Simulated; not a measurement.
# Sn2TeO in P4/mbm, a phase reached by a soft mode: following an unstable mode, part 2 of 2

Wanted: the energy along a soft mode of Sn2TeO in P4/mbm, a phase reached by a soft mode and the structure at the end.

DFT PBEsol, scalar-relativistic, plane waves, PAW.

So far. Step 4 (The mode frozen in, largest atomic shift 0.32 Å): The run ends at a pressure of -0.12 GPa, with forces up to 0.20 eV/Å. Step 5 (Energy along the mode, all amplitudes (two of the runs …): The lowest of the steps tried is at 0.32 Å, 0.542 meV/atom below the parent; the bottom of the well need not coincide with a step.

The structure was built from a prototype and need not be the compound's stable phase.

### 6. Relaxing from the distorted cell

Starting from the lowest point found, all atoms and the cell are let go, so that strain and other modes of the same symmetry can join in.

input.yaml reads:

```yaml
crystal:
  lattice:
    - [7.0369296902, 0.0, 0.0]
    - [0.0, 7.0369296902, 0.0]
    - [0.0, 0.0, 4.2493039298]
  atoms:
    - { symbol: Sn, position: [0.701097735, 0.2065246822, 0.5] }
    - { symbol: Sn, position: [0.2934753178, 0.798902265, 0.5] }
    - { symbol: Sn, position: [0.2008672201, 0.2991327799, 0.5] }
    - { symbol: Sn, position: [0.7932448029, 0.7067551971, 0.5] }
    - { symbol: O, position: [0.467844759, 0.032155241, 0.5] }
    - { symbol: O, position: [-0.006042966, 0.506042966, 0.5] }
    - { symbol: Te, position: [0.5074744293, 0.4921583809, 0.0] }
    - { symbol: Te, position: [0.0078416191, -0.0074744293, 0.0] }
kpoints:
  mp_grid: { grid: [6, 6, 8] }
hamiltonian:
  xc: pbesol
scf:
  occupations: { method: methfessel_paxton, width: 0.2 }
output:
  forces: true
  stress: true
  eigenvalues: true
  write_density: true
  write_potential: true
  elf: true
  volumetric_format: npy
relax:
  adjacent_minimum: "off"
  f_tol: 0.002
  max_steps: 120
  cell: { stress_tol: 0.03 }
```

Started as:

```console
$ dft run input.yaml --threads 4 --pin off --max-ram 14336MiB --backend cpu --events-out ev --progress --plain --runs-dir out
```

Numbers of over 12 decimals in the logs are rounded to 6 here.

Log:

```text
[...]
Crystal: 8 atoms, lattice volume = 210.419 Å³
Basis set: ecut = 420 eV, 4083 PW (Γ), exchange–correlation on 96×96×60 points (8 copies of the dense FFT grid, shifted against one another)
Bands: 60, of which v1, the nominal top of the filled ones, is band 50 counted from 1 (49 counted from 0)
Symmetry: 4 space group operations
[...]
k-points: 65 of 288 (time reversal used)
[...]
SCF iter   1: F=—  HF=-38723.109262 eV  |F-HF|=—  |Δ(HF+E_count)|=         —  Δρ=1.07e-2  dr2=2.54e-1  ethr=1.77e-3  ⟨swp⟩=7.1  Hψ=16443  notcnv=0
[...]
SCF iter   8: F=-38723.062042 eV  HF=-38723.062042 eV  |F-HF|=1.91e-8  |Δ(HF+E_count)|=   3.43e-7  S|Δr|=    0.00e0  Δρ=3.10e-6  dr2=1.68e-8  ethr=1.00e-10  ⟨swp⟩=16.3  Hψ=31571  notcnv=0
SCF 1 converged in 8 iterations: F = -38723.062042 eV  dr2 = 1.68e-8
[...]
relax step   1: F+E_penalty+E_count = -38723.06204236 eV  Δ(F+E_penalty+E_count) = +0.000e0 eV  max|allowed force component| = 1.730e-1 eV/Å  Δτ_max = 0.0000 Å  P = -0.116 GPa  Ω = 210.419 Å³  (8 SCF iters, dr2 threshold 1.00e-7 eV, accepted)
Crystal: 8 atoms, lattice volume = 209.761 Å³
Basis set: ecut = 420 eV, 4091 PW (Γ), exchange–correlation on 96×96×60 points (8 copies of the dense FFT grid, shifted against one another)
[...]
iter 1 solved again at ethr=3.47e-6 eV; its pass at ethr=3.10e-3 eV (dr2=3.47e-3 eV) is discarded
[...]
SCF iter   7: F=-38723.067415 eV  HF=-38723.067415 eV  |F-HF|=1.37e-8  |Δ(HF+E_count)|=   9.09e-8  S|Δr|=    0.00e0  Δρ=4.50e-6  dr2=2.51e-8  ethr=8.00e-10  ⟨swp⟩=12.7  Hψ=29723  notcnv=0
SCF 2 converged in 7 iterations: F = -38723.067415 eV  dr2 = 2.51e-8
relax step   2: F+E_penalty+E_count = -38723.06741529 eV  Δ(F+E_penalty+E_count) = -5.373e-3 eV  max|allowed force component| = 4.262e-2 eV/Å  Δτ_max = 0.0367 Å  P = +0.011 GPa  Ω = 209.761 Å³  energy of the carried Pulay correction = +6.702e-4 eV  (7 SCF iters, dr2 threshold 8.00e-7 eV, accepted)
Crystal: 8 atoms, lattice volume = 210.310 Å³
[...]
SCF iter   7: F=-38723.071366 eV  HF=-38723.071366 eV  |F-HF|=2.11e-8  |Δ(HF+E_count)|=   4.34e-8  S|Δr|=    0.00e0  Δρ=6.24e-6  dr2=6.23e-8  ethr=1.14e-10  ⟨swp⟩=9.3  Hψ=29109  notcnv=0
SCF 3 converged in 7 iterations: F = -38723.071366 eV  dr2 = 6.23e-8
[...]
relax step   3: F+E_penalty+E_count = -38723.07136585 eV  Δ(F+E_penalty+E_count) = -3.951e-3 eV  max|allowed force component| = 5.478e-2 eV/Å  Δτ_max = 0.0257 Å  P = +0.049 GPa  Ω = 210.310 Å³  energy of the carried Pulay correction = +1.108e-4 eV  (7 SCF iters, dr2 threshold 1.14e-7 eV, accepted)
[... from here on, the SCF cycles and remarks between the steps are left out ...]
relax step   4: F+E_penalty+E_count = -38723.07371021 eV  Δ(F+E_penalty+E_count) = -2.344e-3 eV  max|allowed force component| = 6.432e-2 eV/Å  Δτ_max = 0.0330 Å  P = +0.034 GPa  Ω = 210.903 Å³  energy of the carried Pulay correction = -4.926e-4 eV  (7 SCF iters, dr2 threshold 1.88e-7 eV, accepted)
relax step   5: F+E_penalty+E_count = -38723.07562672 eV  Δ(F+E_penalty+E_count) = -1.917e-3 eV  max|allowed force component| = 6.348e-2 eV/Å  Δτ_max = 0.0609 Å  P = -0.029 GPa  Ω = 211.968 Å³  energy of the carried Pulay correction = -1.571e-3 eV  (9 SCF iters, dr2 threshold 2.59e-7 eV, accepted)
relax step   6: F+E_penalty+E_count = -38723.07768689 eV  Δ(F+E_penalty+E_count) = -2.060e-3 eV  max|allowed force component| = 6.295e-2 eV/Å  Δτ_max = 0.0234 Å  P = -0.002 GPa  Ω = 211.876 Å³  energy of the carried Pulay correction = -1.478e-3 eV  (8 SCF iters, dr2 threshold 2.52e-7 eV, accepted)
relax step   7: F+E_penalty+E_count = -38723.08203976 eV  Δ(F+E_penalty+E_count) = -4.353e-3 eV  max|allowed force component| = 5.518e-2 eV/Å  Δτ_max = 0.0803 Å  P = -0.015 GPa  Ω = 211.756 Å³  energy of the carried Pulay correction = -1.356e-3 eV  (9 SCF iters, dr2 threshold 2.48e-7 eV, accepted)
relax step   8: F+E_penalty+E_count = -38723.08444521 eV  Δ(F+E_penalty+E_count) = -2.405e-3 eV  max|allowed force component| = 1.684e-2 eV/Å  Δτ_max = 0.0159 Å  P = +0.048 GPa  Ω = 210.792 Å³  energy of the carried Pulay correction = -3.794e-4 eV  (8 SCF iters, dr2 threshold 1.90e-7 eV, accepted)
relax step   9: F+E_penalty+E_count = -38723.08393335 eV  Δ(F+E_penalty+E_count) = +5.119e-4 eV  max|allowed force component| = 5.464e-2 eV/Å  Δτ_max = 0.0061 Å  P = -0.099 GPa  Ω = 211.109 Å³  energy of the carried Pulay correction = -7.018e-4 eV  (9 SCF iters, dr2 threshold 1.77e-8 eV, rejected (line search))
relax step  10: F+E_penalty+E_count = -38723.08442340 eV  Δ(F+E_penalty+E_count) = +2.181e-5 eV  max|allowed force component| = 2.820e-3 eV/Å  Δτ_max = 0.0019 Å  P = +0.011 GPa  Ω = 210.917 Å³  energy of the carried Pulay correction = -5.063e-4 eV  (12 SCF iters, accepted)
relax step  11: F+E_penalty+E_count = -38723.08442102 eV  Δ(F+E_penalty+E_count) = +2.377e-6 eV  max|allowed force component| = 1.372e-3 eV/Å  Δτ_max = 0.0014 Å  P = -0.002 GPa  Ω = 210.955 Å³  energy of the carried Pulay correction = -5.449e-4 eV  (8 SCF iters, dr2 threshold 3.52e-9 eV, accepted)
[...]
SCF iter   7: F=-38723.085091 eV  HF=-38723.085091 eV  |F-HF|=0.00e0  |Δ(HF+E_count)|=  2.18e-11  S|Δr|=    0.00e0  Δρ=1.01e-7  dr2=2.75e-11  ethr=1.00e-12  ⟨swp⟩=8.6  Hψ=20045  notcnv=0
SCF 12 converged in 7 iterations: F = -38723.085091 eV  dr2 = 2.75e-11
relax step  12: F+E_penalty+E_count = -38723.08509140 eV  Δ(F+E_penalty+E_count) = -6.704e-4 eV  max|allowed force component| = 1.813e-3 eV/Å  Δτ_max = 0.0000 Å  P = +0.003 GPa  Ω = 210.955 Å³  stress off target by 2.85e-2 GPa  SCF on the basis re-selected at this cell (its energy is not comparable with the rows above)  (7 SCF iters)
basis re-selected at this cell: Δ(F+E_penalty+E_count) = -6.704e-4 eV, ΔP = +0.005 GPa vs the last step (what re-selecting the basis moved, of the pressure what is left beyond the Pulay correction that the steps carried, after the strain that the cell walked since its last selection, with what the two solves' SCF thresholds leave and, on support functions, any second-order correction that the steps lacked; it is no m [...]
SCF converged after 7 iterations
[...]
Free energy (F): -38723.085091 eV
[...]
Internal energy: -38723.087234 eV  (E = F + TS)
E sigma→0 (E₀):  -38723.085627 eV
Entropy (-TS):   0.002143 eV (0.268 meV/atom)
Fermi energy:    8.525028 eV
Step filling:    the computed levels leave a gap of 0.0002 eV = 0.0 smearing widths at the electron count; against every level under it full and every level over it empty, smearing changes F+E_penalty+E_count by +1.222 meV and its σ→0 estimate by +0.687 meV
[...]
--- Forces (eV/Å), atoms counted from 1 ---
  atom   1  Sn    -0.00181329    -0.00165719     0.00000000
  atom   2  Sn     0.00165719     0.00181329     0.00000000
  atom   3  Sn     0.00121484    -0.00121484     0.00000000
  atom   4  Sn    -0.00017946     0.00017946     0.00000000
  atom   5  O      0.00061995    -0.00061995     0.00000000
  atom   6  O     -0.00039739     0.00039739     0.00000000
  atom   7  Te    -0.00022874     0.00087316     0.00000000
  atom   8  Te    -0.00087316     0.00022874     0.00000000
  max |Σ_I F_I| component: 7.27e-8 eV/Å
--- Stress (GPa, compression-positive) ---
       -0.006708      -0.021769       0.000000
       -0.021769      -0.006708       0.000000
        0.000000       0.000000       0.022136
  P = ⅓ Tr σ = 0.0029 GPa (0.029 kbar)
--- Band table (eV; the first three rows and the last of 65) ---
  k-point 0: bands = [... 46 lower, 6.6325, 6.7828, 8.0085, 8.0472, 9.0472, 9.8751, 9.9011, 10.0326, ... 6 higher]
  k-point 1: bands = [... 46 lower, 6.3551, 6.7780, 7.8989, 7.9190, 8.9586, 9.5066, 10.6819, 10.7398, ... 6 higher]
  k-point 2: bands = [... 46 lower, 6.3793, 7.0507, 7.0913, 7.2887, 9.0092, 9.6608, 10.4404, 10.4982, ... 6 higher]
  k-point 64: bands = [... 46 lower, 6.3550, 6.5892, 7.1554, 7.7784, 8.3480, 8.4740, 8.5488, 8.6373, ... 6 higher]
--- Relaxed structure (11 steps of the walk, 10 accepted, 1 SCFs on fresh bases) ---
  F+E_penalty+E_count = -38723.08509140 eV   max|allowed force component| = 1.813e-3 eV/Å   (the final SCF, on the basis selected at the relaxed cell)
  cell:  # Å, volume = 210.9548 Å³
    - [7.035474, -0.061511, 0.0]
    - [-0.061511, 7.035474, 0.0]
    - [0.0, 0.0, 4.262221]
  atoms:
    - { symbol: Sn, position: [0.698041, 0.203681, 0.500000] }
    - { symbol: Sn, position: [0.296319, 0.801959, 0.500000] }
    - { symbol: Sn, position: [0.195660, 0.304340, 0.500000] }
    - { symbol: Sn, position: [0.788050, 0.711950, 0.500000] }
    - { symbol: O, position: [0.449269, 0.050731, 0.500000] }
    - { symbol: O, position: [-0.012659, 0.512659, 0.500000] }
    - { symbol: Te, position: [0.524431, 0.473309, 0.0] }
    - { symbol: Te, position: [0.026691, -0.024431, 0.0] }
```

Elapsed: 5 min, on 4 threads of Arm Neoverse V1, shared host; peak memory 0.9 GiB.

Relaxation path:

| step | energy less that of the first step (eV) | largest force component (eV/Å) | pressure (GPa) | volume (Å³) |
| --- | --- | --- | --- | --- |
| 1 | 0.0000 | 0.1730 | -0.12 | 210.42 |
| 2 | -0.0054 | 0.0426 | 0.01 | 209.76 |
| 3 | -0.0093 | 0.0548 | 0.05 | 210.31 |
| 4 | -0.0117 | 0.0643 | 0.03 | 210.90 |
| 5 | -0.0136 | 0.0635 | -0.03 | 211.97 |
| 6 | -0.0156 | 0.0630 | 0.00 | 211.88 |
| 7 | -0.0200 | 0.0552 | -0.02 | 211.76 |
| 8 | -0.0224 | 0.0168 | 0.05 | 210.79 |
| 9 | -0.0219 | 0.0546 | -0.10 | 211.11 |
| 10 | -0.0224 | 0.0028 | 0.01 | 210.92 |
| 11 | -0.0224 | 0.0014 | 0.00 | 210.95 |
| 12* | -0.0230 | 0.0018 | 0.00 | 210.95 |

Relaxation steps marked * repeat the geometry before them on a plane-wave basis chosen anew for their cell, so energy and pressure can jump there. Relaxation step 9 was tried and not accepted.

Forces are held to the 4 operations that the run works with; a distortion that breaks them can't arise in this run.

| conventional cell, symmetrised | before | after | change |
| --- | --- | --- | --- |
| a (Å) | 4.249 | 4.262 | +0.3 % |
| b (Å) | 9.952 | 9.863 | -0.9 % |
| c (Å) | 9.952 | 10.037 | +0.9 % |
| volume (Å³/atom) | 26.30 | 26.37 | +0.3 % |

The atoms that moved most (Å, as changes of fractional coordinates times the final cell):

| atom | dx | dy | dz | length |
| --- | --- | --- | --- | --- |
| O5 | -0.132 | 0.132 | 0.000 | 0.186 |
| Te7 | 0.120 | -0.134 | 0.000 | 0.180 |
| Te8 | 0.134 | -0.120 | 0.000 | 0.180 |
| O6 | -0.047 | 0.047 | 0.000 | 0.066 |
| Sn3 | -0.037 | 0.037 | 0.000 | 0.052 |
| Sn4 | -0.037 | 0.037 | 0.000 | 0.052 |
| Sn2 | 0.020 | 0.021 | 0.000 | 0.029 |
| Sn1 | -0.021 | -0.020 | 0.000 | 0.029 |

The relaxed structure:

```cif
data_structure
_symmetry_space_group_name_H-M 'P 1'
_symmetry_Int_Tables_number 1
_cell_length_a 7.0357
_cell_length_b 7.0357
_cell_length_c 4.2622
_cell_angle_alpha 90.000
_cell_angle_beta 90.000
_cell_angle_gamma 91.002
_cell_volume 210.95
loop_
_atom_site_label
_atom_site_type_symbol
_atom_site_fract_x
_atom_site_fract_y
_atom_site_fract_z
_atom_site_occupancy
Sn1 Sn 0.69804 0.20368 0.50000 1
Sn2 Sn 0.29632 0.80196 0.50000 1
Sn3 Sn 0.19566 0.30434 0.50000 1
Sn4 Sn 0.78805 0.71195 0.50000 1
O5 O 0.44927 0.05073 0.50000 1
O6 O 0.98734 0.51266 0.50000 1
Te7 Te 0.52443 0.47331 0.00000 1
Te8 Te 0.02669 0.97557 0.00000 1
```

This step gave:

```yaml
pressure: 0.002907 GPa
volume_per_atom: 26.37 Å³
```

Electrostatic potential energy in the ab plane at fractional z = 0.500, with atoms of Sn and O within 0.2 Å of it. With pseudopotentials it is smooth inside the atoms' cores, unlike the true potential.

Values in eV, 10 rows by 16 columns, each cell a mean:
```
 11  10   7   0  -4  -4  -4  -2   8  12  11   9   8   9  10  11
 10   9  -1  -4  28  26  -4   0   9  10   7  -1  -4  -4   0   7
  9   9   2  -6  15  12  -6   3   9   8  -3   2  34  26  -6   2
  4  11  10   6   1   2   6  10  11   9   1  -6  11   5  -6   0
-24  -4  10   9   9  10  11  11  11  11   9   5   2   3  -6 -25
-12  -2  -3  -4  -3   5  10  11  11  10   9   9   9  11   6 -10
  5  -7  17  32   7  -6   7  10   9   3  -4  -4  -2   6  10  10
  5  -6   5  16  -1  -2   8  10   5  -7  16  33   9  -5   7  10
 10   7   2   1   5   8  -2 -10  -4  -6   5  16  -1  -2   8  11
 11  11  10   9   9   5 -21 -26 -18   6   3   0   4   8  11  11
```
Columns run along a (7.0 Å; values clipped at the 3rd and 97th percentile), rows up along b (7.0 Å). Atoms in or near the plane, at fractional coordinates: Sn at (0.70, 0.20), Sn at (0.30, 0.80), Sn at (0.20, 0.30), Sn at (0.79, 0.71), O at (0.45, 0.05), O at (0.99, 0.51).

Valence density in the ab plane at fractional z = 0.500, with atoms of Sn and O within 0.2 Å of it. It is the smooth field of the valence electrons, not physical close to the nuclei.

Ten steps, logarithmic in the rise over the least value, from '_' (0 e/Å³) to '@' (14 e/Å³), each cell a mean:
```
________..::--==++++==::________________
______..--++++==--::..______........____
____..--++%%%%##==::______..::----::..__
____..--**@@@@%%++::____..::==****++::..
____..--**%%%%##==..____..==**@@@@##==..
..__..::--++++==::..____..==##@@@@##==::
--::......::::::..______..--++####**==--
**==::..__....____________..--========**
%%**--..____________________....::--**%%
%%**--::....____________________..--**%%
**==----==--..____________________::==**
----++####**--..________............::::
..--**@@@@##==::______..::====--::..__..
..--**@@@@##==::____..::++####**==..____
..::++**##++--........--**@@@@%%++::..__
__..::------::::--------**@@@@##==::____
____........::==****++====**##++--..____
__________..::++%%%%##==------::..______
__________..::++##%%**--........________
```
Columns run along a (7.0 Å), rows up along b (7.0 Å). Atoms in or near the plane, at fractional coordinates: Sn at (0.70, 0.20), Sn at (0.30, 0.80), Sn at (0.20, 0.30), Sn at (0.79, 0.71), O at (0.45, 0.05), O at (0.99, 0.51).

ELF in the ab plane at fractional z = 0.500, with atoms of Sn and O within 0.2 Å of it. It is the smooth field of the valence electrons, not physical close to the nuclei.

Ten even steps from '0' (0.00) to '9' (0.81), each cell a mean:
```
01122225899521122110
11233322354212454321
11333001321135654432
11342000332256422332
11343002442355200132
21234434542344100122
75224555531244311235
99512344210123332379
79721111100112222696
69622221100111113797
97323443111111111599
53211344211233332246
23200144211233444212
23200143111231135421
24322332222220014541
23444324775210014541
12333248999422235531
01111169759733444410
01111159879832333100
```
Columns run along a (7.0 Å), rows up along b (7.0 Å). Atoms in or near the plane, at fractional coordinates: Sn at (0.70, 0.20), Sn at (0.30, 0.80), Sn at (0.20, 0.30), Sn at (0.79, 0.71), O at (0.45, 0.05), O at (0.99, 0.51).

The distorted start has space group Amm2; the relaxation ends in Amm2.

### 7. The new phase in its own primitive cell

The relaxed structure is symmetrised, reduced to its primitive cell and relaxed tightly, as its phonons need.

input.yaml reads:

```yaml
crystal:
  lattice:
    - [4.2622205287, 0.0, 0.0]
    - [0.0, 4.9313366913, 5.0183257906]
    - [0.0, -4.9313366913, 5.0183257906]
  atoms:
    - { symbol: Sn, position: [0.5, 0.1980413955, 0.7963187213] }
    - { symbol: Sn, position: [0.5, 0.7963187213, 0.1980413955] }
    - { symbol: Sn, position: [0.5, 0.6956604094, 0.6956604094] }
    - { symbol: Sn, position: [0.5, 0.2880495793, 0.2880495793] }
    - { symbol: O, position: [0.5, 0.9492685783, 0.9492685783] }
    - { symbol: O, position: [0.5, 0.487341444, 0.487341444] }
    - { symbol: Te, position: [0.0, 0.0244314655, 0.5266913239] }
    - { symbol: Te, position: [0.0, 0.5266913239, 0.0244314655] }
kpoints:
  mp_grid: { grid: [8, 6, 6] }
hamiltonian:
  xc: pbesol
scf:
  occupations: { method: methfessel_paxton, width: 0.2 }
output:
  forces: true
  stress: true
  eigenvalues: true
relax:
  adjacent_minimum: "off"
  f_tol: 0.001
  max_steps: 60
  cell: { stress_tol: 0.01 }
```

Log:

```text
[...]
Crystal: 8 atoms, lattice volume = 210.955 Å³
Basis set: ecut = 420 eV, 4099 PW (Γ), exchange–correlation on 60×96×96 points (8 copies of the dense FFT grid, shifted against one another)
Bands: 60, of which v1, the nominal top of the filled ones, is band 50 counted from 1 (49 counted from 0)
Symmetry: 4 space group operations
[...]
k-points: 65 of 288 (time reversal used)
[...]
- [0.0, -4.928737, 5.019775]
  atoms:
    - { symbol: Sn, position: [0.5, 0.198091, 0.796245] }
    - { symbol: Sn, position: [0.5, 0.796245, 0.198091] }
    - { symbol: Sn, position: [0.5, 0.695670, 0.695670] }
    - { symbol: Sn, position: [0.5, 0.288098, 0.288098] }
    - { symbol: O, position: [0.5, 0.949234, 0.949234] }
    - { symbol: O, position: [0.5, 0.487356, 0.487356] }
    - { symbol: Te, position: [0.0, 0.024433, 0.526676] }
    - { symbol: Te, position: [0.0, 0.526676, 0.024433] }
[key lines of the parts left out:]
SCF converged after 6 iterations
Free energy (F): -38723.085120 eV
Fermi energy:    8.523484 eV
P = ⅓ Tr σ = 0.0000 GPa (0.000 kbar)
```

It took 2 min on 4 threads; peak memory 0.89 GiB.

Little changed from the start: no atom moved by 0.005 Å and no cell edge by 0.1 %.

This step gave:

| Item | Value |
| --- | --- |
| pressure | 1.09e-5 GPa |

The largest force component left is 0.81 meV/Å and the pressure is 0.000 GPa, within the tolerances set. The cell now holds 26.37 Å³/atom.

### 8. The phases reached

The phases reached along the modes that were followed are set side by side.

Energies are those of the first relaxation, on the mesh of the frozen mode; space group, volume and gap are those of the last relaxation. Phases, by row:

| mode frozen in | space group | energy from parent (meV/atom) | volume (Å³/atom) | gap on mesh (eV) | lowest zone-centre optical mode (cm⁻¹) | largest shift (Å) |
| --- | --- | --- | --- | --- | --- | --- |
| parent | P4/mbm | 0 | 26.3 | 0 | – | – |
| q = (0, 0, 0), 41i cm⁻¹ | Amm2 | -3.46 | 26.37 | 0 | – | 0.466 |

### 9. Results

```yaml
unstable_mode_of_the_parent: q = (0, 0, 0), 41i cm⁻¹
depth_at_the_lowest_point_sampled: 0.542 meV/atom
largest_atomic_shift_at_that_point: 0.32 Å
space_group_reached_within_0p01_a: Amm2
energy_gained_over_the_parent_first_relaxation_on_the_mesh_of_the_frozen_mode: 3.46 meV/atom
volume_per_atom_phase_reached: 26.4 Å³
```

Along this mode the structure falls into Amm2, 3.46 meV/atom below the parent. At the parent's cell the well is 0.542 meV/atom deep on the steps tried, with its lowest point at a shift of 0.32 Å. Relaxing atoms and cell changes the gain by +2.92 meV/atom against the lowest step (energies at zero smearing). Most of the total comes from this relaxation. The modes of the phase reached were not computed on this path. How so shallow a well moves with the k mesh was not tested. Each path keeps the symmetry of its pattern, so a lower phase may lie along a pattern not tried. With no gap, or one that is small against the smearing, the frequencies hang on the k mesh and the smearing, most of all near Kohn anomalies. Spin-orbit coupling is left out, which can matter for the heavy elements here. The starting cell was built on a prototype and not taken from a measurement, so the phase need not exist.

[Logs are printed without paths, hosts, clocks, repeated set-up lines and the standing remarks that a program may print on its own settings, such as how far it seeks lower states.]

[Hosts, paths, dates, database ids (printed as entryN), source tags and the programs' standing remarks are cut or masked in the printed files.]
